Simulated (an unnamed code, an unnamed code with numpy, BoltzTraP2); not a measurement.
# Band extrema and thermoelectric coefficients of MgPbO2 (invented, alpha-NaFeO2 type), part 3 of 3

How do electrons and holes move in MgPbO2 (invented, alpha-NaFeO2 type)? Find the band edges, their curvature and the transport coefficients against doping.

unnamed code; DFT PBEsol, scalar-relativistic, plane waves, PAW.

So far, gap on the ground-state mesh (eV): step 2 (a first look on a coarse mesh) 0.415; step 3 (rough relaxation) 0.618; step 4 (relaxing the structure) 0.608; step 5 (tight relaxation) 0.606. The relaxed cell has a = 3.277, c = 17.031 Å (conventional setting).

## Step 8: Curvature at the band edges

The curvature is taken from levels at small steps around each extremum, in 13 directions and at two step lengths.

The input, input.yaml:

```yaml
crystal:
  lattice:
    - [1.6382847212, 0.9458642988, 5.6769799436]
    - [-1.6382847212, 0.9458642988, 5.6769799436]
    - [0.0, -1.8917280756, 5.6769800306]
  atoms:
    - { symbol: Mg, position: [1.0, 0.0, 0.0] }
    - { symbol: Pb, position: [0.5, 0.5, 0.5] }
    - { symbol: O, position: [0.2682486343, 0.2682486343, 0.2682486343] }
    - { symbol: O, position: [0.7317513657, 0.7317513657, 0.7317513657] }
kpoints:
  mp_grid: { grid: [9, 9, 9] }
hamiltonian:
  xc: pbesol
scf:
  occupations: { method: gaussian, width: 0.01 }
  n_extra_bands: 10
output:
  eigenvalues: true
  eigenstates:
    kpoints:
      - [0.0, -0.5, -0.5]
      - [0.002085929, -0.502085929, -0.5]
      - [0.001204312, -0.498795688, -0.502408623]
      - [0.007228155, -0.492771845, -0.492771845]
      - [0.002326552, -0.500623397, -0.501703154]
      - [0.000623397, -0.502326552, -0.498296846]
      - [0.006586052, -0.496363897, -0.494888922]
      - [-0.003636103, -0.506586052, -0.505111078]
      [... 204 more points cut here ...]
checkpoint:
  read: start.run
  write: ck
  compress: false
  write_wavefunctions: false
  write_every: 100000
```

Command:

```
$ dft run input.yaml --threads 2 --pin off --max-ram 5120MiB --backend cpu --events-out ev --progress --plain --runs-dir out
```

Numbers of over 12 decimals in the logs are rounded to 6 here.

The log of the run:

```text
[...]
Crystal: 4 atoms, lattice volume = 52.782 Å³
Basis set: ecut = 420 eV, 1051 PW (Γ), FFT grids on a1−a2, a2, −a2+a3
Bands: 28, of which v1, the nominal top of the filled ones, is band 18 counted from 1 (17 counted from 0)
Symmetry: 12 space group operations
[...]
k-points: 85 of 729
[...]
SCF iter   6: F=-14790.279666 eV  HF=-14790.279666 eV  |F-HF|=0.00e0  |Δ(HF+E_count)|=  3.64e-12  Δρ=3.04e-8  dr2=3.66e-13  ethr=1.00e-12  ⟨swp⟩=1.5  Hψ=6048  notcnv=0
SCF 1 converged in 6 iterations: F = -14790.279666 eV  dr2 = 3.66e-13
[...]
SCF converged after 6 iterations
Free energy (F): -14790.279666 eV
[...]
Internal energy: -14790.279666 eV  (E = F + TS)
E sigma→0 (E₀):  -14790.279666 eV
Fermi energy:    10.612080 eV
[...]
--- Band table (eV; the first three rows and the last of 85) ---
  k-point 0: bands = [... 14 lower, 8.3952, 8.3952, 8.6598, 8.6598, 13.1467, 16.6670, 19.0609, 19.0609, ... 6 higher]
  k-point 1: bands = [... 14 lower, 8.3201, 8.4916, 8.5996, 9.1607, 13.4995, 16.6057, 17.6889, 18.7540, ... 6 higher]
  k-point 2: bands = [... 14 lower, 8.1529, 8.4088, 8.4269, 9.6545, 14.2509, 14.6966, 17.5905, 18.0069, ... 6 higher]
  k-point 84: bands = [... 14 lower, 8.1437, 8.2808, 8.7823, 10.2788, 12.4987, 17.4715, 17.9510, 18.9134, ... 6 higher]
```

Wall time 7.7 s (2 threads of Arm Neoverse V1, shared host); peak memory 0.39 GiB.

This step gave:

| Property | Result |
| --- | --- |
| gap | 0.401 eV |
| least direct gap at the extrema | 1.348 eV |

Principal masses from central differences at 0.008 and 0.03 1/Å; none where several bands meet, where no mass tensor could be fitted or where the gap at the point is too small for a parabola. Band extrema:

```tsv
band	point	k1	k2	k3	valleys in the zone	degeneracy	E - E_VBM (eV)	direct gap there (eV)	m1 (m_e)	m2 (m_e)	m3 (m_e)	DOS mass of one valley (m_e)	conductivity mass (m_e)	non-parabolicity (1/eV)
conduction	F	0	-0.5	-0.5	3	1	0.401	2.186	0.257	0.441	0.625	0.414	0.387	-
conduction	T	-0.5	-0.5	-0.5	1	1	1.348	1.348	0.171	0.246	0.246	0.218	0.215	-
valence	T	-0.5	-0.5	-0.5	1	1	0	1.348	0.135	1.8	1.8	0.759	0.351	-
valence	Γ-S_0 0.65	0	0.2237	-0.2237	6	1	-0.4011	2.363	0.51	1.14	2.37	1.11	0.92	-
```

Cartesian directions of the cell. Directional masses, by row:

```tsv
band	point	branch from the edge	offset from the edge (eV)	m along 100 (m_e)	m along 010 (m_e)	m along 001 (m_e)	m along 110 (m_e)	m along 101 (m_e)	m along 011 (m_e)	m along 111 (m_e)
conduction	F	1	0	0.45	0.448	0.305	0.451	0.275	0.307	0.285
conduction	T	1	0	0.246	0.246	0.171	0.246	0.202	0.202	0.214
valence	T	1	0	1.79	1.79	0.134	1.84	0.252	0.243	0.357
valence	Γ-S_0 0.65	1	0	1.28	1.16	0.586	1.34	0.559	0.664	0.645
```

The band alignment (eV, zero at the valence-band maximum):

```tsv
	energy (eV)
conduction F	0.40
conduction T	1.35
valence T	0.00
valence Γ-S_0 0.65	-0.40
```

The refined gap is 0.401 eV, 205 meV under the value on the ground-state mesh, which misses an extremum. Spin–orbit coupling is left out, and with these heavy atoms it can move the edges and change the masses.

## Step 9: Boltzmann transport at constant relaxation time

The bands are interpolated by star functions and summed on a fine mesh. With rigid bands and one relaxation time τ, the Seebeck coefficient is free of τ and the conductivities scale with it.

This step: DFT PBEsol, scalar-relativistic, plane waves, PAW (unnamed code with numpy post-processing).

Numbers from this step:

- hole density-of-states mass at 300 K: 0.928 m_e, all valleys
- electron density-of-states mass at 300 K: 0.853 m_e, all valleys; rough where light
- gap used: 0.401 eV

Rigid bands, constant relaxation time; rows that the mesh does not resolve are left out; y agrees with x. Transport, by row, the first 40 of 48 rows:

```tsv
T (K)	doping (cm^-3, + holes)	mu - E_VBM (eV)	S x (uV/K)	S z (uV/K)	sigma/tau x (1/(Ω m s))	sigma/tau z (1/(Ω m s))	kappa_e/tau x (W/(m K s))	kappa_e/tau z (W/(m K s))	S² sigma/tau x (W/(m K² s))	S² sigma/tau z (W/(m K² s))	R_H, B along z (cm³/C)	Lorenz number (1e-8 V²/K²)	conductivity mass (m_e)	minority/majority carriers	mean S with tau ~ 1/DOS (uV/K)
300	-1.00e21	0.7829	-29.7	-24.3	5.61e19	6.30e19	4.06e14	4.52e14	4.94e10	3.72e10	-0.00611	2.4	0.482	1.60e-15	-13.2
300	-3.00e20	0.5795	-60.4	-55.8	1.77e19	2.29e19	1.23e14	1.56e14	6.46e10	7.14e10	-0.0207	2.29	0.435	1.40e-11	-35.8
300	-1.00e20	0.4839	-111.4	-108.3	6.07e18	8.23e18	3.90e13	5.15e13	7.54e10	9.65e10	-0.062	2.12	0.415	1.70e-9	-76.4
300	-3.00e19	0.4249	-191.8	-190	1.86e18	2.55e18	1.11e13	1.48e13	6.85e10	9.21e10	-0.206	1.96	0.404	5.40e-8	-148.5
300	-1.00e19	0.3879	-278.4	-277.1	6.27e17	8.59e17	3.60e12	4.80e12	4.86e10	6.60e10	-0.618	1.89	0.4	6.80e-7	-231.4
300	-3.00e18	0.3537	-379.2	-378	1.89e17	2.59e17	1.07e12	1.43e12	2.71e10	3.70e10	-2.06	1.87	0.399	8.60e-6	-330.5
300	-1.00e18	0.3244	-472.9	-471.6	6.30e16	8.64e16	3.55e11	4.84e11	1.41e10	1.92e10	-6.17	1.88	0.398	8.00e-5	-423.7
300	-1.00e17	0.2646	-667.4	-647.1	6.36e15	8.82e15	4.55e10	1.50e11	2.83e9	3.69e9	-61	3.73	0.395	0.008	-612.2
300	1.00e17	0.1397	626.8	664.2	1.34e15	1.40e16	5.45e10	1.34e11	5.27e8	6.17e9	47.2	4.86	0.511	0.008	603.9
300	1.00e18	0.08	495.9	475.5	1.28e16	1.38e17	8.24e10	6.98e11	3.15e9	3.12e10	6.31	1.76	0.517	8.00e-5	426.3
300	3.00e18	0.0509	402.8	381.6	3.84e16	4.12e17	2.35e11	2.08e12	6.24e9	6.00e10	2.11	1.74	0.519	8.60e-6	333.1
300	1.00e19	0.0172	301.9	280.5	1.28e17	1.36e18	7.84e11	6.94e12	1.17e10	1.07e11	0.633	1.76	0.525	7.00e-7	233.4
300	3.00e19	-0.0182	214.7	192.7	3.84e17	3.92e18	2.41e12	2.09e13	1.77e10	1.46e11	0.212	1.83	0.541	6.00e-8	148.9
300	1.00e20	-0.0718	132.1	109.5	1.29e18	1.18e19	8.55e12	6.91e13	2.25e10	1.41e11	0.0637	2	0.589	2.20e-9	72.4
300	3.00e20	-0.1529	78.6	55.7	3.93e18	2.85e19	2.78e13	1.87e14	2.43e10	8.86e10	0.0212	2.23	0.697	3.30e-11	28.5
300	1.00e21	-0.3096	48.9	25.8	1.38e19	6.25e19	1.08e14	4.60e14	3.29e10	4.16e10	0.00607	2.5	0.939	2.30e-14	1.8
600	-1.00e21	0.7761	-58.7	-48.3	5.57e19	6.18e19	7.79e14	8.35e14	1.92e11	1.44e11	-0.00609	2.3	0.488	2.20e-8	-27.6
600	-3.00e20	0.5667	-112.6	-103.9	1.75e19	2.21e19	2.26e14	2.70e14	2.22e11	2.39e11	-0.0206	2.1	0.443	4.10e-6	-72.7
600	-1.00e20	0.4578	-184.8	-177.4	5.98e18	7.84e18	7.21e13	8.92e13	2.04e11	2.47e11	-0.062	1.96	0.427	1.00e-4	-137.9
600	-3.00e19	0.3757	-278.3	-269.8	1.82e18	2.42e18	2.16e13	3.01e13	1.41e11	1.76e11	-0.206	2.02	0.42	0.0017	-226.9
600	-1.00e19	0.3138	-365.2	-339.5	6.19e17	8.41e17	8.72e12	2.15e13	8.25e10	9.69e10	-0.605	3.12	0.414	0.016	-307.8
600	-3.00e18	0.2566	-426.7	-278.6	2.19e17	3.39e17	7.28e12	3.58e13	3.98e10	2.63e10	-1.66	10.8	-	0.14	-334.5
600	-1.00e18	0.225	-407.3	-79.9	1.28e17	2.57e17	9.69e12	4.55e13	2.13e10	1.64e9	-2.6	21.1	-	0.48	-251.6
600	-1.00e17	0.2077	-353.7	68.4	1.00e17	2.53e17	1.17e13	4.61e13	1.25e10	1.18e9	-3	25.6	-	0.93	-152.3
600	1.00e17	0.2038	-335.5	101.6	9.53e16	2.56e17	1.22e13	4.56e13	1.07e10	2.64e9	-3.04	26.1	-	0.93	-124.8
600	1.00e18	0.1865	-226.8	229.8	8.05e16	2.86e17	1.41e13	4.13e13	4.14e9	1.51e10	-2.91	25.9	-	0.48	6
600	3.00e18	0.155	48.7	355.9	7.58e16	4.27e17	1.48e13	2.98e13	1.80e8	5.41e10	-1.33	17.1	-	0.14	206.5
600	1.00e19	0.0983	327.2	354.2	1.42e17	1.13e18	9.20e12	2.06e13	1.53e10	1.42e11	0.349	4.6	0.608	0.016	288
600	3.00e19	0.0378	308.1	275.1	3.95e17	3.23e18	8.10e12	3.56e13	3.75e10	2.45e11	0.2	2.15	0.632	0.0017	223.8
600	1.00e20	-0.0392	223	181.8	1.31e18	1.00e19	2.01e13	1.09e14	6.52e10	3.32e11	0.0629	1.96	0.668	1.20e-4	134.1
600	3.00e20	-0.1335	153.7	109.5	3.99e18	2.57e19	6.43e13	3.16e14	9.43e10	3.08e11	0.0209	2.2	0.753	6.30e-6	64.1
600	1.00e21	-0.2863	116.1	68.8	1.39e19	5.97e19	2.53e14	9.73e14	1.87e11	2.83e11	0.00599	2.82	0.967	9.80e-8	5.9
900	-1.00e21	0.7642	-86.2	-71	5.52e19	5.99e19	1.12e15	1.12e15	4.10e11	3.02e11	-0.00607	2.19	0.497	7.90e-6	-43.1
900	-3.00e20	0.544	-154.1	-140.9	1.73e19	2.11e19	3.24e14	3.66e14	4.11e11	4.19e11	-0.0205	2.02	0.455	4.50e-4	-104.6
900	-1.00e20	0.4167	-233	-215.7	5.92e18	7.53e18	1.13e14	1.63e14	3.21e11	3.50e11	-0.0612	2.23	0.44	0.0069	-178.1
900	-3.00e19	0.3138	-309.7	-241	1.96e18	2.70e18	6.13e13	1.85e14	1.88e11	1.57e11	-0.182	5.16	-	0.08	-242.5
900	-1.00e19	0.2531	-317.9	-122	1.00e18	1.70e18	7.26e13	2.62e14	1.02e11	2.52e10	-0.331	12.2	-	0.36	-223.2
900	-3.00e18	0.2253	-286.5	-12.8	7.66e17	1.56e18	8.64e13	2.83e14	6.28e10	2.54e8	-0.397	16.4	-	0.73	-172.4
900	-1.00e18	0.217	-270	23	7.13e17	1.56e18	9.11e13	2.84e14	5.20e10	8.23e8	-0.409	17.4	-	0.9	-150.7
900	-1.00e17	0.2132	-261.4	39.1	6.91e17	1.56e18	9.32e13	2.83e14	4.72e10	2.39e9	-0.413	17.7	-	0.99	-140.1
```

Mean of the diagonal. Table of Seebeck coefficient by p-type doping:

```tsv
p-type doping (cm^-3)	300 K (μV/K)	600 K (μV/K)	900 K (μV/K)
1.0e17	639	-190	-159
1.0e18	489	-74.6	-147
3.0e18	396	151	-119
1.0e19	295	336	-16.4
3.0e19	207	297	189
1.0e20	124	209	263
3.0e20	71	139	209
1.0e21	41.2	100	157
```

Density of states against energy, zero at the valence-band maximum; read off at these points:

```tsv
energy (eV)	density of states (states/eV/cell)
-1.50	0.662
-1.40	0.808
-1.30	0.898
-1.20	1.01
-1.10	1.17
-1.00	1.3
-0.90	1.56
-0.80	2.02
-0.70	2.85
-0.62	3.98
-0.60	3.59
-0.50	1.78
-0.40	0.477
-0.30	0.294
-0.20	0.21
-0.10	0.12
0.00	0.008
0.10	0
0.20	0
0.30	0
0.40	0.007
0.50	0.094
0.60	0.146
0.70	0.205
0.80	0.23
0.90	0.281
1.00	0.343
1.10	0.383
1.20	0.459
1.30	0.57
1.40	0.689
1.50	0.818
1.60	1.33
1.66	1.43
1.70	1.37
1.80	1.21
1.90	1.07
```

The hot, lightly doped rows show conduction by both carriers. Its onset is set by the gap, which a semilocal level does not get right.

Settings: bands on 18×18×18 points, 3244 star functions (5 a point), sums on 120×120×120; no shift of the gap.

The thermal density-of-states mass of electrons, 0.85 mₑ, agrees with 0.86 mₑ from the curvature and the valley count.

## Step 10: BoltzTraP2

BoltzTraP2 reads the same dense bands, as an independent check.

This step: DFT PBEsol, scalar-relativistic, plane waves, PAW; rigid bands, constant relaxation time (BoltzTraP2 26.3.1).

Command:

```
$ btp2 -vv -n 2 interpolate -m 3 -e -0.1 -E 0.1 boltztrap.boltztrap
$ btp2 -vv -n 2 integrate interpolation.bt2 200:900:200
```

The log of the run:

```text
[... loader messages cut ...]
INFO    │ successfully loaded a VASP calculation
INFO    │ Fermi energy: 0.389511
INFO    │ Number of independent second-order linear response tensors: 2
INFO    │ Nvalence (before BANDANA) = 36.0
INFO    │ BANDANA output
INFO    │ 13 0.212887 0.307435 True
INFO    │ 14 0.231218 0.308517 True
INFO    │ 15 0.251232 0.324640 True
INFO    │ 16 0.281361 0.324640 True
INFO    │ 17 0.313849 0.382147 True
INFO    │ 18 0.396886 0.526586 True
INFO    │ 19 0.466984 0.655100 True
INFO    │ Nvalence (after BANDANA chops off low and high lying bands) = 10.0
INFO    │ there are 580 irreducible k points in the input
INFO    │ 1740 irreducible k points have been requested
INFO    │ 12 unique rotations
INFO    │ 20880 total k points in the sphere
INFO    │ 1852 irreducible k points have been generated
INFO    │ the interpolation took 0.768 s
INFO    │ about to save the results to <dir>
INFO    │ saving the results took 0.0818 s
INFO    │ successfully loaded a BT2 calculation
INFO    │ Fermi energy: 0.389511
INFO    │ sucessfully loaded interpolation.bt2
INFO    │ rebuilding the bands took 0.44 s
INFO    │ computing the DOS took 0.287 s
INFO    │ smoothing the DOS took 0.000985 s
INFO    │ Temperatures: [200. 400. 600. 800.]
INFO    │ Fermi level from DFT: 0.389511
INFO    │ Refined Fermi level: 0.389575
INFO    │ Intrinsic chemical potential for each T: [0.38957496 0.38957496 0.38957496 0.38985745]
INFO    │ Chemical potentials: [0.23527558 0.23559209 0.2359086  ... 0.63281409 0.6331306  0.63344711]
INFO    │ computing the FD moments took 0.764 s
INFO    │ trace output file: interpolation.trace
INFO    │ conductivity/seebeck output file: interpolation.condtens
INFO    │ Hall coefficient output file: interpolation.halltens
INFO    │ JSON output file: interpolation.btj
```

It took 6.7 s on 2 threads; peak memory 0.59 GiB.

Resolved: 1.6 or more steps of the interpolation mesh to the thermal or Fermi wavevector, and some 400 points in the thermal shell; interpolated between the rows of .condtens and .halltens to the stated doping; y agrees with x. Transport, by row, the first 40 of 48 rows:

```tsv
T (K)	doping (cm^-3, + holes)	mu - E_VBM (eV)	S x (uV/K)	S z (uV/K)	sigma/tau x (1/(Ω m s))	sigma/tau z (1/(Ω m s))	kappa_e/tau x (W/(m K s))	kappa_e/tau z (W/(m K s))	R_H xyz, B along z (cm³/C)	resolved by the mesh
200	-1.00e21	0.7835	-13.1	-21.4	5.19e19	6.36e19	2.84e14	3.07e14	-0.00662	no
200	-3.00e20	0.5816	-43.6	-37.3	1.83e19	2.30e19	8.01e13	1.08e14	-0.0198	no
200	-1.00e20	0.4886	-77.7	-75.8	6.31e18	8.43e18	2.69e13	3.76e13	-0.0596	no
200	-3.00e19	0.4364	-152.3	-150.9	1.93e18	2.64e18	7.52e12	1.03e13	-0.2	no
200	-1.00e19	0.4062	-235.6	-233.1	6.09e17	8.46e17	2.50e12	3.41e12	-0.641	no
200	-1.00e18	0.3608	-419.8	-422.7	6.06e16	8.30e16	2.61e11	3.34e11	-6.52	no
200	1.00e18	0.0412	440.3	422.7	1.27e16	1.52e17	5.14e10	5.24e11	6.36	no
200	1.00e19	-0.0028	249.6	230.3	1.27e17	1.49e18	5.22e11	5.24e12	0.635	no
200	3.00e19	-0.0306	168.2	146.4	3.85e17	4.25e18	1.60e12	1.62e13	0.21	no
200	1.00e20	-0.0781	91	78.8	1.31e18	1.23e19	5.83e12	5.23e13	0.0625	no
200	3.00e20	-0.1563	56.1	38.7	3.96e18	2.97e19	1.86e13	1.34e14	0.0211	no
200	1.00e21	-0.3124	26.5	16.3	1.39e19	6.37e19	6.64e13	3.00e14	0.006	yes
400	-1.00e21	0.7812	-38.3	-31.6	5.51e19	6.30e19	5.52e14	5.87e14	-0.00619	yes
400	-3.00e20	0.5762	-77.8	-72.2	1.77e19	2.26e19	1.58e14	1.99e14	-0.0207	no
400	-1.00e20	0.4775	-138.4	-134.7	6.12e18	8.19e18	5.01e13	6.44e13	-0.0613	no
400	-3.00e19	0.4118	-228.1	-224.8	1.87e18	2.53e18	1.42e13	1.85e13	-0.204	no
400	-1.00e19	0.3665	-318.4	-315.2	6.21e17	8.44e17	4.64e12	6.16e12	-0.615	no
400	-1.00e18	0.2839	-511	-491	6.26e16	8.63e16	5.67e11	1.59e12	-6.1	no
400	1.00e18	0.1224	476.1	502.1	1.36e16	1.31e17	5.85e11	1.51e12	4.48	no
400	1.00e19	0.0406	343.7	315.5	1.30e17	1.27e18	1.12e12	8.54e12	0.63	no
400	3.00e19	-0.0032	254.2	225.8	3.90e17	3.70e18	3.29e12	2.54e13	0.21	no
400	1.00e20	-0.0639	165	137.2	1.31e18	1.13e19	1.15e13	8.32e13	0.0632	no
400	3.00e20	-0.1484	103.2	73.6	3.97e18	2.79e19	3.74e13	2.30e14	0.021	yes
400	1.00e21	-0.3042	70.1	38.2	1.38e19	6.18e19	1.55e14	6.25e14	0.00606	yes
600	-1.00e21	0.7763	-58.8	-47.9	5.57e19	6.19e19	7.84e14	8.34e14	-0.00609	yes
600	-3.00e20	0.5668	-112.1	-103.5	1.75e19	2.21e19	2.27e14	2.71e14	-0.0207	no
600	-1.00e20	0.4581	-183.9	-176.9	6.01e18	7.89e18	7.21e13	8.91e13	-0.0616	no
600	-3.00e19	0.3761	-278.2	-270	1.83e18	2.44e18	2.14e13	2.99e13	-0.204	no
600	-1.00e19	0.3142	-365.5	-340	6.22e17	8.45e17	8.64e12	2.14e13	-0.601	no
600	-1.00e18	0.2254	-408.3	-82.3	1.29e17	2.57e17	9.63e12	4.53e13	-2.59	no
600	1.00e18	0.186	-221.9	232.6	8.02e16	2.88e17	1.41e13	4.10e13	-2.88	no
600	1.00e19	0.0979	327.7	354.1	1.43e17	1.14e18	9.15e12	2.06e13	0.347	yes
600	3.00e19	0.0374	308.2	275	3.98e17	3.25e18	8.09e12	3.58e13	0.199	yes
600	1.00e20	-0.0396	222.8	181.8	1.32e18	1.01e19	2.01e13	1.09e14	0.0626	yes
600	3.00e20	-0.1336	153.4	109.3	4.00e18	2.58e19	6.43e13	3.16e14	0.0208	yes
600	1.00e21	-0.2862	116.1	68.7	1.38e19	5.97e19	2.53e14	9.73e14	0.00599	yes
800	-1.00e21	0.7689	-77.4	-63.5	5.54e19	6.06e19	1.01e15	1.04e15	-0.00607	yes
800	-3.00e20	0.5528	-141.2	-129.6	1.74e19	2.14e19	2.92e14	3.34e14	-0.0206	yes
800	-1.00e20	0.4319	-218.8	-206.7	5.94e18	7.62e18	9.64e13	1.25e14	-0.0615	yes
800	-3.00e19	0.3341	-307.7	-271.8	1.86e18	2.49e18	3.82e13	9.33e13	-0.196	yes
```

Where its mesh resolves the carriers it lies within 1 µV/K of the own sums, in the mean over directions.

## Step 11: Outcome

| Item | Value |
| --- | --- |
| gap | 0.401 eV, indirect |
| valence-band maximum | T |
| conduction-band minimum | F |
| electron masses (mₑ) | 0.257, 0.441, 0.625 |
| electron valleys | 3 |
| hole masses (mₑ) | 0.135, 1.8, 1.8 |
| Seebeck coefficient at 300 K, n-type 1e19 cm⁻³ (x, y, z) | -278, -278, -277 µV/K |
| Seebeck coefficient at 300 K, p-type 1e19 cm⁻³ (x, y, z) | 302, 302, 280 µV/K |

**Reading.** MgPbO2 (invented, alpha-NaFeO2 type) has an indirect gap of 0.40 eV at this level, from T to F, with conductivity masses of 0.39 mₑ (from the curvature) for electrons and 0.35 mₑ for holes. The conduction valley is anisotropic: its heaviest mass is 2.4 times its lightest. At 1e20 cm⁻³ and 300 K the power factor over τ is larger for electrons, by a factor of 1.3; equal relaxation times are assumed, which favours heavy bands. At low doping and high temperature, carriers excited across this gap cut the Seebeck coefficient and raise the Lorenz number. BoltzTraP2 and the finer own interpolation differ by 0 µV/K in the median over 6 shared points, 0 at most. Semilocal functionals usually give gaps that are too small, and light masses that are too light along with them. Spin–orbit coupling is left out, which can shift and split bands of the heavier elements. The structure was built on a prototype and is not known to exist; its stability against other structures was not tested. Heavy hole masses rest on level differences of a few meV, which the changing plane-wave count disturbs at this cutoff; they can be off by a quarter.

[Launcher and loader lines and one remark on files are left out of these logs.]

[Logs are printed without paths, hosts, clocks, repeated set-up lines and the standing remarks that a program may print on its own settings, such as how far it seeks lower states.]

[Hosts, paths, dates, database ids (printed as entryN), source tags and the programs' standing remarks are cut or masked in the printed files.]
